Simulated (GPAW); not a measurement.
Entries from a set of simulations; values are calculated unless marked as measured.

```xyz
3
Lattice="3.988 0.000 0.000 -1.994 3.454 0.000 0.000 0.000 21.016" Properties=species:S:1:pos:R:3 subject="STM contrast on 1T-VBrI monolayer" method="GPAW, PAW setups; slab in vacuum (and 1 further level or step)" program="GPAW 26.7.0" settings_of_one_run="mode pw, cutoff 400 eV, PBE, k mesh (9, 9), fermi-dirac smearing, smearing width 0.05 eV, nbands 160, dipole on, probe 6.8 Å, height 4 Å, vac 9 Å, STM (-1, 1) V, collinear spin, starting moments 0 1 0 μB" cost="2 runs, 8.8 min in all on 1 thread of Intel Xeon Platinum 8375C at 2.90GHz (Ice Lake), shared host (the runs of this entry)" notes="The levels nearest the Fermi level on the mesh lie 1.23 eV apart, so the slab is gapped there: the smearing puts the Fermi level inside the gap, and from either face the ionisation energy is the work function plus 0.64 eV. Both are Kohn-Sham levels on the mesh, and semilocal gaps are too small, so the affinity tends to come out too large and the ionisation energy too small. The images are of Tersoff-Hamann type: an s-wave tip, no tip-sample forces, heights closer than in a microscope. The relaxation of atoms and cell ran in a fully periodic cell without the dipole layer, so the atoms of this polar layer felt a small spurious field. One magnetic start was tried; another order may lie lower. The layer’s cell and atoms come from the relaxation; spin-orbit coupling and temperature are left out." work_function_upper_and_lower_face_fermi_level_placed_in_the_gap_by_the_smearing="4.135 and 3.763 eV" ionisation_energy_from_the_upper_face_highest_filled_level_on_the_mesh="4.77 eV" electron_affinity_from_the_upper_face_lowest_empty_kohn_sham_level_on_the_mesh="3.55 eV" dipole_along_the_normal="-0.0282 e Å" corrugation_at_minus_1_v="0.365 Å" corrugation_at_1_v="0.0967 Å as printed, 0.078 Å or less without short-wave noise"
I     1.994    1.151    9.000
V     0.000    0.000   10.629
Br    0.000    2.302   12.016
```

[Logs are printed without paths, hosts, clocks, repeated set-up lines and the standing remarks that a program may print on its own settings, such as how far it seeks lower states.]

[Hosts, paths, dates, database ids (printed as entryN), source tags and the programs' standing remarks are cut or masked in the printed files.]
